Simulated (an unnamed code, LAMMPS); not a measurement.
# How settings change the result for aqueous Rb+ and HSO4-, 0.9 mol of salt per kg of water at 360 K (184 atoms), part 2 of 4

One fixed geometry of aqueous Rb+ and HSO4-, 0.9 mol of salt per kg of water at 360 K (184 atoms) is solved on a ladder of settings. A setting counts as converged where the r.m.s. difference of forces stays under 1 % of the r.m.s. force.

unnamed code; Kohn-Sham DFT, PBE+D4, PAW (set soft_2), plane waves.

The cell: 63 O, 1 S, 119 H and 1 Rb. The network of contacts between molecules at the start is that of the classical potential that made the cell. The density was typed from a rule of thumb and may lie off the real one at this temperature. Only the Γ point is sampled in the main run, in a cell whose shortest periodic width is 12 Å.

So far. Step 3 (Plane-wave single point): The r.m.s. force component of 0.62 eV/Å and the pressure of -1.3 GPa set the scale for the differences below.

## 4. Functional HSE06+D4

HSE06 mixes in a quarter of exact exchange at short range, which counters self-interaction, at a higher cost. Besides, the parameters of the dispersion term change with the functional.

This step: Kohn-Sham DFT, HSE06+D4, PAW (set soft_2), plane waves (unnamed code).

Contents of input.yaml:

```yaml
crystal:
  lattice:
    - [12.28287, 0.0, 0.0]
    - [0.0, 12.28287, 0.0]
    - [0.0, 0.0, 12.28287]
  atoms:
    [... the 184 atom lines of step 3 ...]
kpoints:
  mp_grid: { grid: [1, 1, 1] }
hamiltonian:
  xc: hse06
  dispersion: d4
scf:
  occupations: { method: gaussian, width: 0.05 }
output:
  forces: true
  stress: true
  populations: true
  dos:
    method: { smearing: { sigma: 0.15 } }
    de: 0.1
    projected: { site_lists: { H: [H], O: [O], Rb: [Rb], S: [S] } }
  eigenvalues: true
```

Command:

```bash
$ dft run input.yaml --threads 8 --pin off --max-ram 15872MiB --backend cpu --events-out ev --progress --plain --runs-dir out
```

Numbers of over 12 decimals in the logs are rounded to 6 here.

The log of the run:

```text
Warning: output.stress: scf.convergence.dr2_threshold = 1e-7 eV (the SCF's general default) is looser than the 1.6e-9 eV advised for a printed stress (1e-10 eV for each atom of the cell: 184, of which 16 are counted). What an SCF threshold leaves in a stress goes as its square root, and in the free energy as the threshold itself, and one threshold admits the most on a small cell: [...]
Warning: output.stress: scf.exx.energy_threshold = 1e-6 eV is looser than the 1.6e-7 eV advised for a stress under a hybrid functional (1e-8 eV for each atom of the cell: 184, of which 16 are counted). Every SCF of the exchange loop can meet its threshold on dr2 while the loop round them stops early: [...]
[...]
Crystal: 184 atoms, lattice volume = 1853.103 Å³
Basis set: ecut = 420 eV, 36257 PW (Γ), exchange–correlation on 180×180×180 points (8 copies of the dense FFT grid, shifted against one another)
Bands: 440, of which v1, the nominal top of the filled ones, is band 256 counted from 1 (255 counted from 0)
Symmetry: 1 space group operations
[...]
k-points: 1
[...]
SCF iter   1: F=—  HF=-41831.744072 eV  |F-HF|=—  |Δ(HF+E_count)|=         —  Δρ=3.20e-3  dr2=2.57e-1  ethr=1.77e-3  ⟨swp⟩=13.0  Hψ=2503  notcnv=0
[...]
SCF iter   5: F=-41831.593423 eV  HF=-41831.593557 eV  |F-HF|=1.34e-4  |Δ(HF+E_count)|=   8.42e-4  Δρ=1.34e-4  dr2=2.20e-4  ethr=3.16e-7  ⟨swp⟩=7.0  Hψ=852  notcnv=0  defer=4
SCF 1 stopped early in 5 iterations: F = -41831.593423 eV  dr2 = 2.20e-4
[...]
Exchange kernel: α = 0.2500, screened, ω = 0.2079 Å⁻¹, Wigner–Seitz truncation, v(0) = 986.3813 eV·Å³, q-mesh 1×1×1, nearest image of the exchange supercell L = 12.28 Å, pair-density grid 60×60×60, without the augmentation charges, whose exchange is taken in its separable form (sized by the pseudopotential files, [...]
Frozen-core exchange: fock
SCF iter   1: F=—  HF=-41824.121375 eV  |F-HF|=—  |Δ(HF+E_count)|=         —  Δρ=5.74e-3  dr2=4.33e-1  ethr=4.30e-7  ⟨swp⟩=20.0  Hψ=2736  notcnv=4
[...]
iter 6 solved again at ethr=5.42e-9 eV; its pass at ethr=1.00e-7 eV (dr2=2.78e-5 eV) is discarded
SCF iter   6: F=-41824.123355 eV  HF=-41824.123376 eV  |F-HF|=2.05e-5  |Δ(HF+E_count)|=   1.56e-4  Δρ=4.84e-5  dr2=2.94e-5  ethr=5.42e-9  ⟨swp⟩=7.0  Hψ=1933  notcnv=0  defer=5
SCF 2 stopped early in 6 iterations: F = -41824.123355 eV  dr2 = 2.94e-5
  Residual-converged pass: ⟨swp⟩=3.0  Hψ=948  notcnv=0  max |occ|·‖R‖ = 5.7e-6 eV (tolerance 6.7e-6 eV)  dr2=2.98e-5  dr2_onsite=1.61e-6  max |Δocc| = 0.0e0
hybrid outer 1: dexx = +1.643e-1 eV, tail = 2.25e-4 eV
[...]
Frozen-core exchange: fock
SCF iter   1: F=—  HF=-41824.121654 eV  |F-HF|=—  |Δ(HF+E_count)|=         —  Δρ=2.81e-5  dr2=6.92e-6  ethr=2.19e-7  ⟨swp⟩=20.0  Hψ=1374  notcnv=1
[...]
SCF iter   5: F=-41824.121657 eV  HF=-41824.121657 eV  |F-HF|=2.25e-9  |Δ(HF+E_count)|=   2.60e-8  Δρ=6.66e-7  dr2=5.82e-9  ethr=1.74e-11  ⟨swp⟩=6.0  Hψ=843  notcnv=0  defer=2
SCF 3 converged in 5 iterations: F = -41824.121657 eV  dr2 = 5.82e-9
[...]
hybrid outer 2: dexx = +2.872e-6 eV, tail = 3.97e-8 eV, Δε = 2.51e-3 eV (about 3.62e-5 eV left of the loop's levels), ΔF = 4.34e-3 eV/Å (tail 2.89e-4)
hybrid SCF converged: 2 outer / 11 inner (+5 warm-up), last move |dexx| = 2.87e-6 eV, tail = 3.97e-8 eV
Stability not checked: this state was not tested for a lower state beside it, because the functional holds exact exchange (a hybrid, or Hartree-Fock), whose exchange loop this test does not read (fock_operator; see scf.lower_state_search)
Free energy (F): -41824.121657 eV
Frozen-core exchange: fock
[...]
Internal energy: -41824.121657 eV  (E = F + TS)
E sigma→0 (E₀):  -41824.121657 eV
Fermi energy:    -0.229479 eV
[...]
Σ components = -41824.121657   (vs F -41824.121657, Δ=0.00e0)
--- Forces (eV/Å), atoms counted from 1 ---
  atom   1  O     -0.87476517    -0.52164266    -0.69089972
  atom   2  S     -0.56580589     3.61882558     0.13425361
  atom   3  O     -0.62862701    -1.08789427     0.07717930
  atom   4  O      0.28448380    -1.65724144     0.80378328
[...]
atom 184  Rb    -0.46014876     0.22152524     0.05193818
  max |Σ_I F_I| component: 4.15e-4 eV/Å
--- Stress (GPa, compression-positive) ---
       -4.441223       0.008578      -0.615248
        0.008577      -2.736819      -0.226790
       -0.615248      -0.226790      -3.802685
  P = ⅓ Tr σ = -3.6602 GPa (-36.602 kbar)
--- Band table (eV) ---
[...]
--- Löwdin populations: 184 sites ---
  site symbol       q [e]
     0      O      6.6950
     1      S      3.3872
     2      O      6.7598
[...]
183     Rb      8.1379
  spilling = 0.011371 (of n_electrons = 512.000000)
```

Run time: 3 min. Hardware: 8 threads of Intel Xeon Platinum 8488C (Sapphire Rapids), shared host; peak memory 6.2 GiB.

The program notes that the exchange threshold is loose for the stress and the SCF threshold is loose for the stress.

Forces differ from the reference by 363 meV/Å r.m.s., 59 % of their size; the pressure by -2.3 GPa and the gap by +1.8 eV. It took 3 min and 16 cycles; the reference's time can't be set against it, since the two runs asked for unlike analyses.

Read from the output:

```yaml
free_energy: -41824.1217 eV
free_energy_per_atom: -227.3050 eV/atom
scf_cycles: 16
pressure: -3.66 GPa
r_m_s_force_component: 0.8615 eV/Å
longest_force: 3.665 eV/Å
fermi_energy: -0.2295 eV
spacing_of_highest_filled_and_lowest_empty_level: 5.414 eV
spilling_of_the_projection: 0.01137
```

Length of the force by element and coordination:

| element | coordination | atoms | mean length of the force (eV/Å) | spread | least | most |
| --- | --- | --- | --- | --- | --- | --- |
| H | all | 119 | 1.54 | 0.338 | 0.423 | 2.33 |
| O | all | 63 | 1.19 | 0.375 | 0.344 | 1.94 |
| O | 1 | 2 | 1.36 | 0.507 | 0.850 | 1.86 |
| O | 2 | 55 | 1.16 | 0.361 | 0.344 | 1.93 |
| O | 3 | 6 | 1.40 | 0.372 | 0.833 | 1.94 |
| Rb | all | 1 | 0.513 | 0 | 0.513 | 0.513 |
| S | all | 1 | 3.67 | 0 | 3.67 | 3.67 |

Löwdin charges by element and coordination (they lack the spilled electrons, 0.032 e an atom on average):

| element | coordination | atoms | mean charge (e) | spread | least | most |
| --- | --- | --- | --- | --- | --- | --- |
| H | all | 119 | 0.398 | 0.0122 | 0.373 | 0.439 |
| O | all | 63 | -0.715 | 0.03 | -0.787 | -0.649 |
| O | 1 | 2 | -0.764 | 0.0182 | -0.783 | -0.746 |
| O | 2 | 55 | -0.713 | 0.028 | -0.787 | -0.649 |
| O | 3 | 6 | -0.715 | 0.0361 | -0.757 | -0.663 |
| Rb | all | 1 | 0.862 | 0 | 0.862 | 0.862 |
| S | all | 1 | 2.61 | 0 | 2.61 | 2.61 |

States in the cell by windows of 1 eV, zero at the Fermi level; the larger projections on atomic orbitals stand beside the total:

| from (eV) | to (eV) | total | O p | H s |
| --- | --- | --- | --- | --- |
| -18 | -15 | 0.0 | 0.0 | 0.0 |
| -15 | -14 | 2.0 | 1.0 | 0.2 |
| -14 | -13 | 0.0 | 0.0 | 0.0 |
| -13 | -12 | 2.7 | 1.7 | 0.4 |
| -12 | -11 | 10.2 | 6.2 | 2.3 |
| -11 | -10 | 51.9 | 32.8 | 13.5 |
| -10 | -9 | 61.0 | 42.5 | 16.5 |
| -9 | -8 | 7.1 | 5.1 | 1.6 |
| -8 | -7 | 28.6 | 23.0 | 2.7 |
| -7 | -6 | 43.4 | 36.0 | 3.1 |
| -6 | -5 | 46.8 | 41.4 | 1.8 |
| -5 | -4 | 72.0 | 69.7 | 0.5 |
| -4 | -3 | 55.8 | 54.9 | 0.2 |
| -3 | -2 | 2.6 | 2.6 | 0.0 |
| -2 | 2 | 0.0 | 0.0 | 0.0 |
| 2 | 3 | 2.0 | 0.1 | 1.2 |
| 3 | 4 | 2.3 | 0.2 | 1.3 |
| 4 | 5 | 13.7 | 1.2 | 7.4 |

Between -26 and -18 eV lie 124 more states.

The levels nearest the highest filled one (over half full), pooled over k-points and spins:

| level less the highest filled one (eV) | occupation |
| --- | --- |
| -0.604 | 2 |
| -0.561 | 2 |
| -0.538 | 2 |
| -0.460 | 2 |
| -0.433 | 2 |
| 0 | 2 |
| 5.41 | 0 |
| 6.39 | 0 |
| 6.81 | 0 |
| 6.85 | 0 |
| 6.93 | 0 |
| 6.97 | 0 |

## 5. K-mesh 2×2×2

A denser mesh tests the sampling of the Brillouin zone.

This step: Kohn-Sham DFT, PBE+D4, PAW (set soft_2), plane waves (unnamed code).

input.yaml: that of step 4 with these lines changed.

```diff
@@ -8,5 +8,5 @@
 kpoints:
-  mp_grid: { grid: [1, 1, 1] }
+  mp_grid: { grid: [2, 2, 2] }
 hamiltonian:
-  xc: hse06
+  xc: pbe
   dispersion: d4
```

The log of the run:

```text
[...]
Crystal: 184 atoms, lattice volume = 1853.103 Å³
Basis set: ecut = 420 eV, 36257 PW (Γ), exchange–correlation on 180×180×180 points (8 copies of the dense FFT grid, shifted against one another)
Bands: 440, of which v1, the nominal top of the filled ones, is band 256 counted from 1 (255 counted from 0)
Symmetry: 1 space group operations
[...]
k-points: 8
[...]
SCF iter   1: F=—  HF=-41832.489349 eV  |F-HF|=—  |Δ(HF+E_count)|=         —  Δρ=3.26e-3  dr2=2.60e-1  ethr=1.77e-3  ⟨swp⟩=6.2  Hψ=15754  notcnv=0  defer=917
[...]
SCF iter   8: F=—  HF=-41832.325667 eV  |F-HF|=—  |Δ(HF+E_count)|=   1.19e-6  Δρ=6.86e-6  dr2=7.92e-7  ethr=6.04e-10  ⟨swp⟩=3.0  Hψ=4369  notcnv=0  defer=1424
SCF iter   9: F=-41832.325667 eV  HF=-41832.325667 eV  |F-HF|=6.58e-9  |Δ(HF+E_count)|=   4.00e-8  Δρ=1.74e-6  dr2=5.34e-8  ethr=1.95e-11  ⟨swp⟩=14.6  Hψ=25723  notcnv=0
SCF 1 converged in 9 iterations: F = -41832.325667 eV  dr2 = 5.34e-8
[...]
SCF converged after 9 iterations
Free energy (F): -41832.325667 eV
[...]
Internal energy: -41832.325667 eV  (E = F + TS)
E sigma→0 (E₀):  -41832.325667 eV
Fermi energy:    0.260213 eV
[...]
Σ components = -41832.325667   (vs F -41832.325667, Δ=0.00e0)
--- Forces (eV/Å), atoms counted from 1 ---
  atom   1  O     -1.45952697     0.19049365    -1.05214722
  atom   2  S     -0.49268434     3.25194405     0.16919855
  atom   3  O     -1.81436033    -1.33818276     0.32125287
  atom   4  O      1.03120878    -1.52439307     1.75972507
[...]
atom 184  Rb    -0.45307198     0.22010574     0.05399164
  max |Σ_I F_I| component: 2.24e-5 eV/Å
--- Stress (GPa, compression-positive) ---
       -1.929348       0.044333      -0.478906
        0.044333      -0.675658      -0.125817
       -0.478905      -0.125816      -1.369238
  P = ⅓ Tr σ = -1.3247 GPa (-13.247 kbar)
--- Band table (eV; the first three rows and the last of 8) ---
[...]
--- Löwdin populations: 184 sites ---
  site symbol       q [e]
     0      O      6.6786
     1      S      3.4546
     2      O      6.7306
[...]
183     Rb      8.1526
  spilling = 0.011364 (of n_electrons = 512.000000)
```

It took 2.2 min on 8 threads; peak memory 12 GiB; 14 min of CPU time.

The program notes that it cut back its work space to fit the memory limit.

Forces differ from the reference by 0.62 meV/Å r.m.s., 0.10 % of their size, well within a tolerance of 1 %. It took 2.2 min and 9 cycles; the reference's time can't be set against it, since the two runs asked for unlike analyses.

## 6. Cutoff 250 eV

A lower cutoff means fewer plane waves; the question is what that does to the forces. It goes from 420 to 250 eV.

input.yaml: that of step 5 with these lines changed.

```diff
@@ -8,3 +8,3 @@
 kpoints:
-  mp_grid: { grid: [2, 2, 2] }
+  mp_grid: { grid: [1, 1, 1] }
 hamiltonian:
@@ -23 +23,3 @@
   eigenvalues: true
+basis:
+  ecutwfc: "250 eV"
```

The log of the run:

```text
Warning: basis.ecutwfc = 250 eV is below the records' recommended 420 eV, and the density's cutoff is lower with it unless basis.ecutrho_ratio is high enough to keep the records' density cutoff: compare with a run at a higher cutoff
[...]
Crystal: 184 atoms, lattice volume = 1853.103 Å³
Basis set: ecut = 250 eV, 16663 PW (Γ), exchange–correlation on 128×128×128 points (8 copies of the dense FFT grid, shifted against one another)
Bands: 440, of which v1, the nominal top of the filled ones, is band 256 counted from 1 (255 counted from 0)
Symmetry: 1 space group operations
[...]
k-points: 1
[...]
SCF iter   1: F=—  HF=-41708.097264 eV  |F-HF|=—  |Δ(HF+E_count)|=         —  Δρ=4.40e-2  dr2=1.07e1  ethr=1.77e-3  ⟨swp⟩=5.0  Hψ=1844  notcnv=0  defer=142
[...]
SCF iter  11: F=-41705.587395 eV  HF=-41705.587395 eV  |F-HF|=1.90e-9  |Δ(HF+E_count)|=   4.46e-9  Δρ=5.87e-7  dr2=7.42e-9  ethr=1.95e-11  ⟨swp⟩=16.0  Hψ=3034  notcnv=0
SCF 1 converged in 11 iterations: F = -41705.587395 eV  dr2 = 7.42e-9
[...]
SCF converged after 11 iterations
Free energy (F): -41705.587395 eV
[...]
Internal energy: -41705.587395 eV  (E = F + TS)
E sigma→0 (E₀):  -41705.587395 eV
Fermi energy:    0.211865 eV
[...]
--- Forces (eV/Å), atoms counted from 1 ---
  atom   1  O     -1.19921966     0.81255891    -0.93413341
  atom   2  S     -0.46472588     2.87754137     0.22512096
  atom   3  O     -2.47523311    -1.45426152     0.49347777
  atom   4  O      1.18185903    -1.21287641     2.17158354
  atom   5  O      0.84956947    -1.42949248    -1.33874185
  atom   6  H      1.09735744     1.45566744     0.15270486
  atom   7  O     -0.13920367     0.00324213     0.35089007
  atom   8  H     -0.64367611     0.05306516     0.66254981
  atom   9  H      0.40762451    -0.36673797    -1.53069584
  atom  10  O     -0.60978803     0.09399939    -0.48454801
  atom  11  H      0.07705560     0.94622006    -0.74683336
  atom  12  H      0.56992287    -0.74950010     0.83018324
  atom  13  O      0.22607983     0.35798306    -0.16393775
  atom  14  H      0.29363578    -1.33687824     0.79866656
[...]
atom 183  H      0.46518019     0.05446429    -0.96203342
  atom 184  Rb    -0.45207368     0.22027378     0.06180232
  max |Σ_I F_I| component: 1.66e-4 eV/Å
--- Stress (GPa, compression-positive) ---
       -3.126724       0.026671      -0.624748
        0.026671      -1.670872      -0.190382
       -0.624748      -0.190382      -2.605357
  P = ⅓ Tr σ = -2.4677 GPa (-24.677 kbar)
--- Band table (eV) ---
[...]
--- Löwdin populations: 184 sites ---
  site symbol       q [e]
     0      O      6.7020
     1      S      3.4311
     2      O      6.7509
[...]
183     Rb      8.1463
  spilling = 0.010525 (of n_electrons = 512.000000)
```

Elapsed: 9.4 s, on 8 threads; peak memory 1.4 GiB.

The program notes that the cutoff lies under the one recommended for these potentials.

Forces differ from the reference by 150 meV/Å r.m.s., 24 % of their size, far over a tolerance of 1 %; the energy by +689 meV/atom, the pressure by -1.1 GPa and the gap by -0.13 eV. The setting is coarser than the default on purpose.

## 7. Support functions medium

With localised support functions most steps grow linearly with size, though the diagonalisation grows faster unless the density matrix is cut; this run measures error and cost at this size. Besides, the program derives a nominal cutoff of 464 eV for this run, against the reference's 420.

This step: Kohn-Sham DFT, PBE+D4, PAW (set soft_2), localised support functions (medium) (unnamed code).

input.yaml, the sections that differ from step 6:

```yaml
scf:
  occupations: { method: gaussian, width: 0.05 }
  eigensolver: { kind: { support_functions: { accuracy: medium } } }
  max_iter: 150
output:
  forces: true
  stress: true
  populations: true
  dos:
    method: { smearing: { sigma: 0.1 } }
    de: 0.1
    projected: { site_lists: { H: [H], O: [O], Rb: [Rb], S: [S] } }
  eigenvalues: true
# crystal, kpoints, hamiltonian: as in step 6
# basis: removed
```

The log of the run:

```text
Warning: scf.eigensolver.kind.support_functions: disabling space-group detection — the functions' gradient is summed over unrotated k-points, so no spatial operation reduces the k-mesh or symmetrises the density; time reversal is kept, so that k and −k are solved as one point where they differ and the mesh holds both, and exact exchange and, on two spinor components, a DFT+U term hold to it where the run has them: [...]
Warning: basis.ecutwfc = 464 eV, auto-derived: no grid that the accuracy of the support functions lays serves the files at the lower one that their records recommend; a deck with other species or settings can derive another value
settings of this run that can trade accuracy for cost: scf.eigensolver.kind.support_functions [...]
[...]
Crystal: 184 atoms, lattice volume = 1853.103 Å³
Basis set: ecut = 464 eV, 42115 PW (Γ), exchange–correlation on 180×180×180 points (8 copies of the dense FFT grid, shifted against one another)
Bands: 308, of which v1, the nominal top of the filled ones, is band 256 counted from 1 (255 counted from 0)
Symmetry: 1 space group operations
k-points: 1
[...]
SCF iter   1: F=—  HF=-41830.852304 eV  |F-HF|=—  |Δ(HF+E_count)|=         —  Δρ=9.80e-2  dr2=1.56e2  ethr=1.00e-1
[...]
SCF iter  12: F=—  HF=-41833.371144 eV  |F-HF|=—  |Δ(HF+E_count)|=   2.41e-3  Δρ=1.56e-5  dr2=6.60e-6  ethr=4.11e-9  κ⁻¹=4.0e-5(r=7)
SCF iter  13: F=-41833.374766 eV  HF=-41833.374766 eV  |F-HF|=2.89e-7  |Δ(HF+E_count)|=   3.62e-3  Δρ=8.82e-6  dr2=1.95e-6  ethr=1.29e-9
SCF 1 converged in 13 iterations: F = -41833.395767 eV  dr2 = 1.95e-6
[...]
output.dos: on the support functions the solved levels are converged up to 5.752 eV from the Fermi level, so that the curves end at 5.102 eV, below the run's highest bands: a larger scf.n_extra_bands or scf.max_iter (beside forces or a stress its default or more) can extend them
SCF converged after 13 iterations
[...]
Free energy (F): -41833.395767 eV
[...]
Internal energy: -41833.395767 eV  (E = F + TS)
E sigma→0 (E₀):  -41833.395767 eV
Fermi energy:    0.259691 eV
[...]
Σ components = -41833.395767   (vs F -41833.395767, Δ=0.00e0)
--- Forces (eV/Å), atoms counted from 1 ---
  atom   1  O     -1.43626626     0.19989011    -1.04138227
  atom   2  S     -0.49169904     3.25179249     0.17049381
  atom   3  O     -1.81286239    -1.34073976     0.32216802
  atom   4  O      1.02935478    -1.52341491     1.75715705
[...]
atom 184  Rb    -0.45269317     0.21893442     0.05387892
  max |Σ_I F_I| component: 2.41e-3 eV/Å
--- Stress (GPa, compression-positive) ---
       -2.014864       0.041778      -0.485758
        0.041776      -0.745833      -0.127143
       -0.485759      -0.127144      -1.450688
  P = ⅓ Tr σ = -1.4038 GPa (-14.038 kbar)
--- Band table (eV) ---
[...]
--- Löwdin populations: 184 sites ---
  site symbol       q [e]
     0      O      6.6781
     1      S      3.4551
     2      O      6.7302
[...]
183     Rb      8.1517
  spilling = 0.011387 (of n_electrons = 512.000000)
[...]
```

Elapsed: 88 s, on 8 threads; peak memory 3.9 GiB.

The program notes that the band table was not solved further than the SCF left it and it switched symmetry off.

Keys that differ from the reference: support_functions.accuracy = "medium" and scf.max_iter = 150.

Forces differ from the reference by 12 meV/Å r.m.s., 2.0 % of their size, over a tolerance of 1 %; the energy by -5.8 meV/atom and the pressure by -0.082 GPa. It took 88 s and 13 cycles; the reference's time can't be set against it, since the two runs asked for unlike analyses.

[end of part 2 of 4]

[Logs are printed without paths, hosts, clocks, repeated set-up lines and the standing remarks that a program may print on its own settings, such as how far it seeks lower states.]

[Hosts, paths, dates, database ids (printed as entryN), source tags and the programs' standing remarks are cut or masked in the printed files.]
